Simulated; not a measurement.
## The stack of 2H-WSSe under 1T-GeBr2, shifted by a third of the diagonal between two gates

Aim: screening and gap of the neutral stack of 2H-WSSe under 1T-GeBr2, shifted by a third of the diagonal between oppositely charged gates.

Program: an electronic-structure code. Level of theory: plane-wave DFT, PBE-D3(BJ), built-in PAW, in the first sound run; inputs show where later runs differ. Results are calculated unless marked as measured.

### 1. Set-up

The cell holds 6 atoms: 1 Se, 1 W, 1 S, 2 Br and 1 Ge. Its edges and angles: a = 3.269 Å, b = 3.269 Å, c = 50.008 Å, α = 90.0°, β = 90.0°, γ = 120.0°. Regions: layer 1: 2H-WSSe, 3 atoms (1 Se, 1 W and 1 S); layer 2: 1T-GeBr2, 3 atoms (2 Br and 1 Ge). Vacuum lies along c.

### 2. Relaxing the slab

The starting cell is a guess, so the in-plane lattice and the atoms are relaxed first, with the slab cut off from its images along the normal.

Input file input.yaml:

```yaml
crystal:
  lattice:
    - [3.26937, 0.0, 0.0]
    - [-1.634685, 2.8313574744, 0.0]
    - [0.0, 0.0, 50.0079037709]
  atoms:
    - { symbol: Se, position: [0.3333333333, 0.6666666667, 0.4049359896] }
    - { symbol: W, position: [0.0, 0.0, 0.4431443484] }
    - { symbol: S, position: [0.3333333333, 0.6666666667, 0.4770208509] }
    - { symbol: Br, position: [0.0, 0.0, 0.5390110518] }
    - { symbol: Ge, position: [0.3333333333, 0.6666666667, 0.5670375311] }
    - { symbol: Br, position: [0.6666666667, 0.3333333333, 0.5950640104] }
  periodic: [true, true, false]
kpoints:
  mp_grid: { grid: [12, 12, 1] }
hamiltonian:
  xc: pbe
  dispersion: d3bj
scf:
  occupations: { method: fermi_dirac, width: 0.05 }
  convergence: { dr2_threshold: 1.0e-09 }
relax:
  f_tol: 0.004
  max_steps: 90
  cell: {}
output:
  write_potential: true
  write_density: true
  volumetric_format: npy
```

Command:

```
$ dft run input.yaml --threads 4 --pin off --max-ram 6144MiB --backend cpu --events-out ev --progress --plain --runs-dir out
```

Numbers of over 12 decimals in the logs are rounded to 6 here.

What it wrote:

```text
Warning: relax.cell: scf.convergence.dr2_threshold = 1e-9 eV is looser than the 1.57663092652e-10 eV advised for a relaxation that steers and ends on the stress (1e-10 eV for each atom of the cell: 6, times the square of relax.cell.stress_2d_tol = 0.05 N/m over 19.5 Å (the atoms' height at the walk's start and 5 Å past either face), 2.563e-2 GPa, over a crystal's default 0.05). What an SCF threshold leaves in a stress goes as its square root, and in the free energy as the threshold itself, and one threshold admits the most on a small cell: [figures from the program's tests cut] Set scf.convergence.dr2_threshold to 1.57663092652e-10 eV or tighter. [rest of the remark cut]
Engine: dft, aarch64-unknown-linux-gnu
Pseudopotentials: kind: paw
Pseudopotential: Se, paw, valence charge 16, recommended cutoff 420 eV (normal), Se.paw
Pseudopotential: W, paw, valence charge 14, recommended cutoff 420 eV (normal), W.paw
Pseudopotential: S, paw, valence charge 6, recommended cutoff 420 eV (normal), S.paw
Pseudopotential: Br, paw, valence charge 7, recommended cutoff 420 eV (normal), Br.paw
Pseudopotential: Ge, paw, valence charge 14, recommended cutoff 420 eV (normal), Ge.paw
Functional definition: PBE
  parameter kappa = 0.804
  parameter beta = 0.066725
  exchange = pbe_x(kappa = kappa, mu = beta*pi^2/3)
  correlation = pbe_c(beta = beta)
Crystal: 6 atoms, lattice volume = 462.911 Å³
Basis set: ecut = 420 eV, 9215 PW (Γ), exchange–correlation on 48×48×720 points (8 copies of the dense FFT grid, shifted against one another)
Bands: 39, of which v1, the nominal top of the filled ones, is band 32 counted from 1 (31 counted from 0)
Symmetry: 6 space group operations
Space group: P3m1 (ITA 156), of the structure as read, at distance tolerance 7.7e-5 Å
k-points: 19 of 144 (time reversal used)
Non-local potential: Se, projectors of the file, l = 0: 2, l = 1: 2, l = 2: 3, l = 3: 1
Non-local potential: W, projectors of the file, l = 0: 3, l = 1: 2, l = 2: 2, l = 3: 1
Non-local potential: S, projectors of the file, l = 0: 2, l = 1: 2, l = 2: 2
Non-local potential: Br, projectors of the file, l = 0: 2, l = 1: 2, l = 2: 2
Non-local potential: Ge, projectors of the file, l = 0: 2, l = 1: 2, l = 2: 3, l = 3: 1
PAW form: soft (Blöchl's): semilocal exchange-correlation on the pseudo side does not see the compensation charge
PAW one-centre angular grid: Se, 590 points (default); XC on 64 Gauss nodes
PAW one-centre angular grid: W, 590 points (default); XC on 64 Gauss nodes
PAW one-centre angular grid: S, 110 points (default); XC on 64 Gauss nodes
PAW one-centre angular grid: Br, 110 points (default); XC on 64 Gauss nodes
PAW one-centre angular grid: Ge, 590 points (default); XC on 64 Gauss nodes
Initial density: superposition of atomic densities (neutral atoms: chi_scale 0, normalization atom), corrected by the library's trained network
Initial wavefunctions: pseudopotential atomic-orbital guess
Functional: x = pbe(κ = 0.804, μ = 0.219515), c = pbe(β = 0.066725)
SCF iter   1: F=—  HF=-26617.798021 eV  |F-HF|=—  |Δ(HF+E_count)|=         —  Δρ=4.38e-3  dr2=4.66e0  ethr=1.77e-3  ⟨swp⟩=17.6  Hψ=5548  notcnv=0
preconditioner: auto → LDOS  [metal: Δε(μ)=0.022 eV  Ē_g=9.645 eV  σ=0.050 eV  W_gap=0.11  n_scr=30 (ndim 8)  ℏωp=10.3 eV  f_vac=0.733  D(μ)=3.62/eV (n_scr^D=18)  β→1.0]
SCF iter   2: F=—  HF=-26617.729627 eV  |F-HF|=—  |Δ(HF+E_count)|=   6.84e-2  Δρ=1.57e-3  dr2=3.39e-1  ethr=1.77e-3  ⟨swp⟩=2.5  Hψ=1009  notcnv=0  defer=10
SCF iter   3: F=—  HF=-26617.724782 eV  |F-HF|=—  |Δ(HF+E_count)|=   4.84e-3  Δρ=1.09e-3  dr2=2.37e-2  ethr=5.30e-4  ⟨swp⟩=3.6  Hψ=1191  notcnv=0  defer=10
SCF iter   4: F=—  HF=-26617.720245 eV  |F-HF|=—  |Δ(HF+E_count)|=   4.54e-3  Δρ=3.29e-4  dr2=3.86e-3  ethr=3.71e-5  ⟨swp⟩=3.2  Hψ=1543  notcnv=0  defer=10
SCF iter   5: F=—  HF=-26617.720011 eV  |F-HF|=—  |Δ(HF+E_count)|=   2.34e-4  Δρ=9.58e-5  dr2=3.54e-4  ethr=6.03e-6  ⟨swp⟩=2.7  Hψ=1179  notcnv=0  defer=10
SCF iter   6: F=—  HF=-26617.720011 eV  |F-HF|=—  |Δ(HF+E_count)|=   4.25e-8  Δρ=4.07e-5  dr2=2.22e-5  ethr=5.53e-7  ⟨swp⟩=2.4  Hψ=1248  notcnv=0  defer=10
SCF iter   7: F=—  HF=-26617.719998 eV  |F-HF|=—  |Δ(HF+E_count)|=   1.29e-5  Δρ=2.53e-5  dr2=6.71e-6  ethr=3.46e-8  ⟨swp⟩=3.0  Hψ=1514  notcnv=0  defer=10
SCF iter   8: F=—  HF=-26617.719997 eV  |F-HF|=—  |Δ(HF+E_count)|=   6.11e-7  Δρ=6.11e-6  dr2=2.81e-7  ethr=1.05e-8  ⟨swp⟩=2.8  Hψ=1227  notcnv=0  defer=10
SCF iter   9: F=—  HF=-26617.719890 eV  |F-HF|=—  |Δ(HF+E_count)|=   1.07e-4  Δρ=2.11e-6  dr2=3.52e-8  ethr=4.39e-10  ⟨swp⟩=3.5  Hψ=1623  notcnv=0  defer=10
SCF iter  10: F=—  HF=-26617.719890 eV  |F-HF|=—  |Δ(HF+E_count)|=   2.23e-8  Δρ=4.54e-7  dr2=2.27e-9  ethr=5.49e-11  ⟨swp⟩=3.3  Hψ=1525  notcnv=0  defer=10
SCF iter  11: F=-26617.719890 eV  HF=-26617.719890 eV  |F-HF|=2.40e-10  |Δ(HF+E_count)|=   5.85e-9  Δρ=1.48e-7  dr2=3.24e-10  ethr=1.56e-12  ⟨swp⟩=12.9  Hψ=6201  notcnv=0
SCF 1 converged in 11 iterations: F = -26617.719890 eV  dr2 = 3.24e-10
  greatest PAW one-centre occupation: 1.000 electrons in one spin orbital (limit 2), on the Se atom at site 0 (counted from 0), in its partial waves of l = 2
relax step   1: F+E_penalty+E_count = -26617.71989041 eV  Δ(F+E_penalty+E_count) = +0.000e0 eV  max|allowed force component| = 6.053e0 eV/Å  Δτ_max = 0.0000 Å  P = +27.612 N/m  Ω = 462.911 Å³  fix = [c, alpha, beta]  reactions: c +0.000 N/m  (11 SCF iters, accepted)
Crystal: 6 atoms, lattice volume = 473.068 Å³
Basis set: ecut = 420 eV, 9371 PW (Γ), exchange–correlation on 48×48×720 points (8 copies of the dense FFT grid, shifted against one another)
Initial density: handed on by an earlier stage of this run
Initial wavefunctions: those handed on with the density
iter 1 solved again at ethr=4.94e-4 eV; its pass at ethr=3.10e-3 eV (dr2=3.16e-1 eV) is discarded
SCF iter   1: F=—  HF=-26620.348442 eV  |F-HF|=—  |Δ(HF+E_count)|=         —  Δρ=4.72e-3  dr2=3.23e-1  ethr=4.94e-4  ⟨swp⟩=2.1  Hψ=5757  notcnv=0
preconditioner: auto → Resta (q_TF=auto, 1.955 Å⁻¹)  ε∞=2.2  [insulator: Δε(μ)=0.975 eV  Ē_g=9.550 eV  σ=0.050 eV  W_gap=1.00  n_scr=30 (ndim 8)  ℏωp=10.2 eV  f_vac=0.733  D(μ)=0.00/eV (n_scr^D=0)  ε∞_Penn≈2.2  vacuum switching on, ρ_ref=6.6e-3 e/Å³]
SCF iter   2: F=—  HF=-26620.336724 eV  |F-HF|=—  |Δ(HF+E_count)|=   1.17e-2  Δρ=3.34e-3  dr2=9.27e-1  ethr=4.94e-4  ⟨swp⟩=5.2  Hψ=1855  notcnv=0  defer=11  recentre
preconditioner: auto → LDOS  [metal: Δε(μ)=0.058 eV  Ē_g=9.455 eV  σ=0.050 eV  W_gap=0.28  n_scr=30 (ndim 8)  ℏωp=10.2 eV  f_vac=0.733  D(μ)=1.48/eV (n_scr^D=10)  β→1.0]
[...]
SCF 3 converged in 13 iterations: F = -26621.415354 eV  dr2 = 2.69e-10
relax step   3: F+E_penalty+E_count = -26621.41535386 eV  Δ(F+E_penalty+E_count) = -1.131e0 eV  max|allowed force component| = 1.221e0 eV/Å  Δτ_max = 0.1949 Å  P = +8.795 N/m  Ω = 484.799 Å³  energy of the carried Pulay correction = -9.418e-4 eV  fix = [c, alpha, beta]  reactions: c +0.000 N/m  (13 SCF iters, accepted)
[...]
relax step   4: F+E_penalty+E_count = -26621.66712659 eV  Δ(F+E_penalty+E_count) = -2.518e-1 eV  max|allowed force component| = 3.543e-1 eV/Å  Δτ_max = 0.1933 Å  P = +1.880 N/m  Ω = 505.696 Å³  energy of the carried Pulay correction = -1.801e-3 eV  fix = [c, alpha, beta]  reactions: c +0.000 N/m  (12 SCF iters, accepted)
[...]
relax step   5: F+E_penalty+E_count = -26621.67997706 eV  Δ(F+E_penalty+E_count) = -1.285e-2 eV  max|allowed force component| = 1.126e-1 eV/Å  Δτ_max = 0.1121 Å  P = -0.084 N/m  Ω = 510.261 Å³  energy of the carried Pulay correction = -1.984e-3 eV  fix = [c, alpha, beta]  reactions: c -0.000 N/m  (12 SCF iters, accepted)
[...]
relax step   6: F+E_penalty+E_count = -26621.68585584 eV  Δ(F+E_penalty+E_count) = -5.879e-3 eV  max|allowed force component| = 2.540e-2 eV/Å  Δτ_max = 0.0638 Å  P = +0.035 N/m  Ω = 510.151 Å³  energy of the carried Pulay correction = -1.980e-3 eV  fix = [c, alpha, beta]  reactions: c +0.000 N/m  (11 SCF iters, accepted)
[...]
relax step   7: F+E_penalty+E_count = -26621.68607550 eV  Δ(F+E_penalty+E_count) = -2.197e-4 eV  max|allowed force component| = 8.567e-3 eV/Å  Δτ_max = 0.0142 Å  P = -0.003 N/m  Ω = 510.311 Å³  energy of the carried Pulay correction = -1.986e-3 eV  fix = [c, alpha, beta]  reactions: c -0.000 N/m  (10 SCF iters, accepted)
[...]
relax step   8: F+E_penalty+E_count = -26621.68607968 eV  Δ(F+E_penalty+E_count) = -4.180e-6 eV  max|allowed force component| = 1.133e-3 eV/Å  Δτ_max = 0.0018 Å  P = -0.000 N/m  Ω = 510.342 Å³  energy of the carried Pulay correction = -1.987e-3 eV  fix = [c, alpha, beta]  reactions: c -0.000 N/m  (8 SCF iters, accepted)
Initial wavefunctions: pseudopotential atomic-orbital guess (no wavefunctions were taken with the density)
iter 1 solved again at ethr=4.84e-7 eV; its pass at ethr=3.10e-3 eV (dr2=3.10e-4 eV) is discarded
SCF iter   1: F=—  HF=-26621.659747 eV  |F-HF|=—  |Δ(HF+E_count)|=         —  Δρ=6.07e-4  dr2=5.39e-5  ethr=4.84e-7  ⟨swp⟩=6.1  Hψ=8086  notcnv=0
preconditioner: auto → Resta (q_TF=auto, 1.930 Å⁻¹)  ε∞=2.3  [insulator: Δε(μ)=0.341 eV  Ē_g=8.647 eV  σ=0.050 eV  W_gap=0.94  n_scr=30 (ndim 8)  ℏωp=9.9 eV  f_vac=0.724  D(μ)=0.03/eV (n_scr^D=0)  ε∞_Penn≈2.3  vacuum switching on, ρ_ref=5.4e-3 e/Å³]
SCF iter   2: F=—  HF=-26621.679502 eV  |F-HF|=—  |Δ(HF+E_count)|=   1.98e-2  Δρ=3.05e-4  dr2=1.95e-5  ethr=8.43e-8  ⟨swp⟩=3.3  Hψ=1330  notcnv=0
SCF iter   3: F=—  HF=-26621.686353 eV  |F-HF|=—  |Δ(HF+E_count)|=   6.85e-3  Δρ=1.18e-4  dr2=6.83e-6  ethr=3.05e-8  ⟨swp⟩=3.0  Hψ=1255  notcnv=0
SCF iter   4: F=—  HF=-26621.687891 eV  |F-HF|=—  |Δ(HF+E_count)|=   1.54e-3  Δρ=2.19e-5  dr2=8.74e-6  ethr=1.07e-8  ⟨swp⟩=2.8  Hψ=1171  notcnv=0
SCF iter   5: F=—  HF=-26621.687948 eV  |F-HF|=—  |Δ(HF+E_count)|=   5.70e-5  Δρ=9.11e-6  dr2=3.79e-7  ethr=1.07e-8  ⟨swp⟩=2.1  Hψ=917  notcnv=0
SCF iter   6: F=—  HF=-26621.687851 eV  |F-HF|=—  |Δ(HF+E_count)|=   9.71e-5  Δρ=3.62e-6  dr2=1.34e-7  ethr=5.93e-10  ⟨swp⟩=3.3  Hψ=1344  notcnv=0
SCF iter   7: F=—  HF=-26621.687854 eV  |F-HF|=—  |Δ(HF+E_count)|=   3.10e-6  Δρ=1.20e-6  dr2=9.21e-9  ethr=2.09e-10  ⟨swp⟩=2.5  Hψ=1077  notcnv=0
SCF iter   8: F=—  HF=-26621.687854 eV  |F-HF|=—  |Δ(HF+E_count)|=   3.84e-7  Δρ=6.52e-7  dr2=1.05e-8  ethr=1.44e-11  ⟨swp⟩=3.1  Hψ=1481  notcnv=0
SCF iter   9: F=-26621.687854 eV  HF=-26621.687854 eV  |F-HF|=2.84e-9  |Δ(HF+E_count)|=   3.01e-8  Δρ=2.10e-7  dr2=3.11e-10  ethr=1.56e-12  ⟨swp⟩=13.6  Hψ=6830  notcnv=0
SCF 9 converged in 9 iterations: F = -26621.687854 eV  dr2 = 3.11e-10
relax step   9: F+E_penalty+E_count = -26621.68785422 eV  Δ(F+E_penalty+E_count) = -1.775e-3 eV  max|allowed force component| = 7.356e-4 eV/Å  Δτ_max = 0.0000 Å  P = +0.005 N/m  Ω = 510.342 Å³  fix = [c, alpha, beta]  reactions: c +0.000 N/m  stress off target by 4.81e-3 N/m on what of the cell is left free  SCF on the basis re-selected at this cell (its energy is not comparable with the rows above)  (9 SCF iters)
basis re-selected at this cell: Δ(F+E_penalty+E_count) = -1.775e-3 eV, ΔP = +0.005 N/m vs the last step (what re-selecting the basis moved, of the pressure what is left beyond the Pulay correction that the steps carried, after the strain that the cell walked since its last selection, with what the two solves' SCF thresholds leave and, on support functions, any second-order correction that the steps lacked; it is no m [...]
SCF converged after 9 iterations
Free energy (F): -26621.687854 eV
Harris-Foulkes:  -26621.687854 eV  (|F-HF|=2.84e-9)
Internal energy: -26621.687463 eV  (E = F + TS)
E sigma→0 (E₀):  -26621.687659 eV
Entropy (-TS):   -0.000391 eV (-0.065 meV/atom)
Fermi energy:    -4.722442 eV
--- Per-component energies (eV) ---
  E_band       = -1648.521650
  E_kinetic    = 1050.518027
  E_local      = -307804.366417  (includes V_loc(G=0)·N_el)
  E_nonlocal   = -12.602033
  E_hartree    = 153023.250807
  E_xc         = -1071.726929
  E_vxc        = -694.508741  (∫ρ·V_xc dr)
  E_paw        = -17580.232810  (= ΣΔE_a)
  E_vpaw       = -234.061287  (= ΣTr[D̂ρ^β])
  E_aug_tail   = -0.000384  (compensation charges beyond the density's cutoff)
  E_ewald      = 145775.273077
  E_disp       = -1.800801  (pairwise vdW)
  E_smearing   = -0.000391  (= −TS)
  E_closure    = -0.000000  (closes the sum)
  Σ components = -26621.687854   (vs F -26621.687854, Δ=0.00e0)
--- Forces (eV/Å), atoms counted from 1 ---
  atom   1  Se    -0.00000000    -0.00000000    -0.00073601
  atom   2  W      0.00000000     0.00000000     0.00052117
  atom   3  S      0.00000000    -0.00000000     0.00007637
  atom   4  Br     0.00000000     0.00000000     0.00003128
  atom   5  Ge     0.00000000    -0.00000000     0.00004175
  atom   6  Br    -0.00000000    -0.00000000     0.00006272
  max |Σ_I F_I| component: 2.71e-6 eV/Å
--- 2D stress c σ (N/m, compression-positive) ---
        0.004815       0.000000       0.000000
        0.000000       0.004815      -0.000000
        0.000000      -0.000000       0.000000
  P = ½ c Tr σ = 0.0048 N/m
--- Band table (eV; the first three rows and the last of 19) ---
  k-point 0: bands = [... 28 lower, -6.0511, -6.0511, -5.8004, -4.8863, -3.0375, -3.0375, -2.7128, -2.7128, ... 3 higher]
  k-point 1: bands = [... 28 lower, -6.3161, -6.0826, -5.5371, -5.0058, -3.1807, -2.8748, -2.8714, -2.8055, ... 3 higher]
  k-point 2: bands = [... 28 lower, -6.6452, -6.2386, -5.5954, -5.3121, -3.3805, -3.0782, -2.9623, -2.4321, ... 3 higher]
  k-point 18: bands = [... 28 lower, -8.1404, -7.4972, -6.5919, -5.6817, -4.5458, -3.0728, -3.0354, -2.2504, ... 3 higher]
  the weakly bound empty levels are not read free of the cell's end (no_gap_told)
--- Relaxed structure (8 steps of the walk, 8 accepted, 1 SCFs on fresh bases) ---
  F+E_penalty+E_count = -26621.68785422 eV   max|allowed force component| = 7.356e-4 eV/Å   (the final SCF, on the basis selected at the relaxed cell)
  cell:  # Å, volume = 510.3420 Å³
    - [3.432780, 0, 0]
    - [-1.716390, 2.972875, 0]
    - [0, 0, 50.0079037709]
  atoms:
    - { symbol: Se, position: [0.333333, 0.666667, 0.407326] }
    - { symbol: W, position: [-1.2335811382928874e-17, -3.083952846216894e-17, 0.440250] }
    - { symbol: S, position: [0.333333, 0.666667, 0.469640] }
    - { symbol: Br, position: [-1.2335811382928856e-17, -3.0839528462168905e-17, 0.531730] }
    - { symbol: Ge, position: [0.333333, 0.666667, 0.569649] }
    - { symbol: Br, position: [0.666667, 0.333333, 0.607619] }
```

Wall time 1.7 min (4 threads of Arm Neoverse V2, shared host); peak memory 1.1 GiB.

Relaxation path:

```csv
step,energy less that of the first step (eV),largest force component (eV/Å),volume (Å³)
1,0.0000,6.0534,462.91
2,-2.5642,3.3375,473.07
3,-3.6955,1.2209,484.80
4,-3.9472,0.3543,505.70
5,-3.9601,0.1126,510.26
6,-3.9660,0.0254,510.15
7,-3.9662,0.0086,510.31
8,-3.9662,0.0011,510.34
9*,-3.9680,0.0007,510.34
```

Relaxation steps marked * repeat the geometry before them on a plane-wave basis chosen anew for their cell, so energy and pressure can jump there.

The run keeps the 6 symmetry operations that it works with, so distortions that break them were not tested.

```csv
cell as run,before,after,change
a (Å),3.269,3.433,+5.0 %
b (Å),3.269,3.433,+5.0 %
```

The atoms that moved most (Å, along periodic axes as changes of fractional coordinates times the final cell, across vacuum about the mean position):

```csv
atom,dx,dy,dz,length
Br6,0.000,0.000,0.628,0.628
S3,0.000,0.000,-0.369,0.369
Br4,0.000,0.000,-0.364,0.364
W2,0.000,0.000,-0.145,0.145
Ge5,0.000,0.000,0.131,0.131
Se1,0.000,0.000,0.120,0.120
```

Final coordinates:

```cif
data_structure
_symmetry_space_group_name_H-M 'P 1'
_symmetry_Int_Tables_number 1
_cell_length_a 3.4328
_cell_length_b 3.4328
_cell_length_c 50.0079
_cell_angle_alpha 90.000
_cell_angle_beta 90.000
_cell_angle_gamma 120.000
_cell_volume 510.34
loop_
_atom_site_label
_atom_site_type_symbol
_atom_site_fract_x
_atom_site_fract_y
_atom_site_fract_z
_atom_site_occupancy
Se1 Se 0.33333 0.66667 0.40733 1
W2 W 0.00000 0.00000 0.44025 1
S3 S 0.33333 0.66667 0.46964 1
Br4 Br 0.00000 0.00000 0.53173 1
Ge5 Ge 0.33333 0.66667 0.56965 1
Br6 Br 0.66667 0.33333 0.60762 1
```

Numbers from this step:

```yaml
energy_at_zero_smearing: -26621.6877 eV
```

The lattice constant a goes from 3.269 to 3.433 Å.

(Part 1 of 3 ends here.)

[Logs are printed without paths, hosts, clocks, repeated set-up lines and the standing remarks that a program may print on its own settings, such as how far it seeks lower states.]

[Hosts, paths, dates, database ids (printed as entryN), source tags and the programs' standing remarks are cut or masked in the printed files.]

[Maps of the electrostatic potential energy from the program leave out the sawtooth potential of an applied field or a dipole correction, so their vacuum need not be flat; planar profiles and work functions include it.]
